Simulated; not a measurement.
Computed results, one entry a study.

```xyz
3
Lattice="4.509 0.000 0.000 -2.254 3.905 0.000 0.000 0.000 2.797" Properties=species:S:1:pos:R:3 pbc="T T T" subject="ZnInMo in the AlB2 type: phonon-mediated transition temperature" method="DFT PBEsol, scalar-relativistic, plane waves, PAW; PAW set soft_1" program="unnamed code" settings_of_one_run="cutoff 420 eV, 9×9×9 k-mesh, Methfessel-Paxton occupations, smearing width 0.2 eV, 12×12×16 scattering mesh, 3×3×3 q-mesh, PAW set soft 1" cost="9 runs, 28 min in all on 4 threads of Arm Neoverse V2, shared host (the runs of this entry)" notes="The structure was built from a prototype and need not be the compound’s stable phase. The program’s warnings: eigensolver not converged. The resistivity is not converged: the component that moves most changes by 20 % between the two finest meshes at 300 K. The structure is a hand-built model. By the run’s own test λ is not converged in the fine mesh: it moves by 14 % between the two finest, and by up to 24 % in the other runs. The run’s transport test calls it not converged in the mesh; ρ(300 K) moves by 20 % in the component that moves most. The compound is a prototype filled by a generator; whether it can be made, and whether it orders so, was not tested. μ* is a typed number, phonons are harmonic, and spin fluctuations are left out; at μ* = 0.13 McMillan’s formula turns 1 % in λ into about 24 % in Tc." meshes="q 3×3×3, k 9×9×9, scattering 12×12×16" coupling_constant_lambda="0.258" log_mean_phonon_energy_omega_log="14.4 meV" allen_dynes_tc_at_mu_star_0p1="0.0143 K" anisotropic_eliashberg_tc_at_mu_star_0p1="0.147 K"
Mo    0.000    0.000    0.000
In    0.000    2.603    1.399
Zn    2.254    1.302    1.399
```

[Logs are printed without paths, hosts, clocks, repeated set-up lines and the standing remarks that a program may print on its own settings, such as how far it seeks lower states.]

[Hosts, paths, dates, database ids (printed as entryN), source tags and the programs' standing remarks are cut or masked in the printed files.]
